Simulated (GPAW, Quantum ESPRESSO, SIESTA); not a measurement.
## rocksalt HfN: pressure against volume, fitted and tested on a withheld row

System: rocksalt HfN, 1 Hf and 1 N in the cell, space group Fm-3m.

Method: Kohn-Sham DFT, PBE, GBRV 1.5 ultrasoft pseudopotentials, plane waves (Quantum ESPRESSO 7.5). Settings shared by all rows: setting pp gbrv-pbe-1.5, setting xc PBE, setting ecut 50, setting ecutrho 300, setting stress on, setting alpha 0.3, setting mix plain, setting width 0.1, setting sym 1, setting ε 1.00e-8, setting k (12, 12, 12), 12×12×12 k-mesh.

Each row is one run; the cell is scaled evenly and the fractional positions agree within 0.0002.

Results; the value marked ? is withheld (times on 2 MPI ranks of Arm Neoverse V2, shared host):

| volume (Å³/atom) | pressure (GPa) | time |
| --- | --- | --- |
| 10.761 | 27.36 | 8.7 s |
| 10.995 | ? | 8.7 s |
| 11.229 | 12.45 | 8.8 s |
| 11.463 | 6.09 | 9.4 s |
| 11.697 | 0.39 | 9.5 s |
| 11.931 | -4.73 | 9.6 s |
| 12.165 | -9.34 | 9.7 s |
| 12.399 | -13.48 | 9.8 s |
| 12.633 | -17.19 | 10 s |

**Question.** Choose a law, fit it, and give the withheld pressure (volume = 10.995 Å³/atom).

**Law.** The bulk modulus is B = −dP/d ln V, and it changes with volume, so the pressure is fitted as a parabola in u = ln(V/11.697). In symbols, P = c0 + c1 u + c2 u², with pressure in GPa.

**Fit.** Least squares on 8 rows gives c0 = 0.38761, c1 = -273.136 and c2 = 594.838.

| volume (Å³/atom) | u | computed | fit | computed − fit |
| --- | --- | --- | --- | --- |
| 10.761 | -0.083404 | 27.36 | 27.306 | 0.054 |
| 11.229 | -0.040833 | 12.45 | 12.532 | -0.082 |
| 11.463 | -0.020208 | 6.09 | 6.150 | -0.060 |
| 11.697 | 0 | 0.39 | 0.388 | 0.002 |
| 11.931 | 0.019808 | -4.73 | -4.789 | 0.059 |
| 12.165 | 0.039231 | -9.34 | -9.412 | 0.072 |
| 12.399 | 0.058283 | -13.48 | -13.511 | 0.031 |
| 12.633 | 0.07698 | -17.19 | -17.113 | -0.077 |

At V = 11.697, where u = 0, the slope gives B = −dP/d ln V = 273 GPa. The fit crosses zero pressure at u = 0.00142, V = 11.71 Å³/atom.

**Prediction.** At volume = 10.995 Å³/atom, u = -0.061892, so the law predicts 19.571 GPa. The computed value is 19.51 GPa, 0.061 below the prediction (0.3 % of it). The row lies between fitted rows, so this is an interpolation. The miss is about equal to the rms residual of the fit, 0.060.

[Hosts, paths, dates, database ids (printed as entryN), source tags and the programs' standing remarks are cut or masked in the printed files.]
